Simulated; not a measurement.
Records of electronic-structure calculations.

### Simulated STM of Be(0001)-c(4x2)-Gd, bridge site

The cell holds 17 atoms: 16 Be and 1 Gd. Cell: a = 4.580 Å, b = 3.966 Å, c = 25.132 Å, α = 90.0°, β = 90.0°, γ = 90.0°. Vacuum lies along c.

- method: plane-wave DFT, PBE, built-in PAW; Tersoff-Hamann images (and 1 further level or step)
- program: unnamed code
- settings of one run: cutoff 420 eV, 14×16×1 k-mesh, Fermi-Dirac occupations, smearing width 0.05 eV, collinear spin, surface Be(0001)-c(4x2)-Gd, bridge site, biases (-0.05, -0.4, -1.2, 0.05, 0.4, 1.2) V, heights (2.5, 4) Å, PAW set soft 2, starting moments on Gd, summing to 7 μB
- cost: 4 runs, 8.3 min in all on 4 threads of Arm Neoverse V1, shared host (the runs of this entry)
- notes: The run is spin-polarised, with a total moment of 7.56 μB a cell (absolute 7.79). The program’s warnings: published levels not confirmed and xc potential rough in thin density. Windows of 0.1 eV or less hold few states of the mesh, so their images are sensitive to sampling. The in-plane cell was held at the value typed in, not relaxed. Spin-orbit coupling is left out, which matters for the bands of elements this heavy.
- work function: 3.18 eV
- filled states, sample bias -0.05 V, setpoint the mean density at 2.5 Å: corrugation 0.43 Å, highest 1.1 Å off the nearest upper atom (Be)
- filled states, sample bias -0.05 V, setpoint the mean density at 4 Å: corrugation 0.22 Å, highest 1.1 Å off the nearest upper atom (Be)
- filled states, sample bias -0.4 V, setpoint the mean density at 2.5 Å: corrugation 0.18 Å, highest 1.1 Å off the nearest upper atom (Be)
- filled states, sample bias -0.4 V, setpoint the mean density at 4 Å: corrugation 0.071 Å, highest 1.1 Å off the nearest upper atom (Be)
- filled states, sample bias -1.2 V, setpoint the mean density at 2.5 Å: corrugation 0.16 Å, highest over Be
- filled states, sample bias -1.2 V, setpoint the mean density at 4 Å: corrugation 0.034 Å, highest over Be
- empty states, sample bias +0.05 V, setpoint the mean density at 2.5 Å: corrugation 0.34 Å, highest 1.1 Å off the nearest upper atom (Be)
- empty states, sample bias +0.05 V, setpoint the mean density at 4 Å: corrugation 0.19 Å, highest 1.1 Å off the nearest upper atom (Be)
- empty states, sample bias +0.4 V, setpoint the mean density at 2.5 Å: corrugation 0.26 Å, highest over Be
- empty states, sample bias +0.4 V, setpoint the mean density at 4 Å: corrugation 0.089 Å, highest over Be
- empty states, sample bias +1.2 V, setpoint the mean density at 2.5 Å: corrugation 0.68 Å, highest over Gd
- empty states, sample bias +1.2 V, setpoint the mean density at 4 Å: corrugation 0.27 Å, highest over Be

The bright spots lie over a site between the upper atoms or, by bias and height, over Be in the filled states and over a site between the upper atoms or, by bias and height, over Be or, by bias and height, over Gd in the empty states, with corrugations from 0.034 to 0.68 Å. Between 3 and 5 Å the density falls as exp(−2κz) with κ from 0.78 to 0.90 Å⁻¹, so the current drops by a factor of 4.8 to 6.0 per ångström.

[Hosts, paths, dates, database ids (printed as entryN), source tags and the programs' standing remarks are cut or masked in the printed files.]
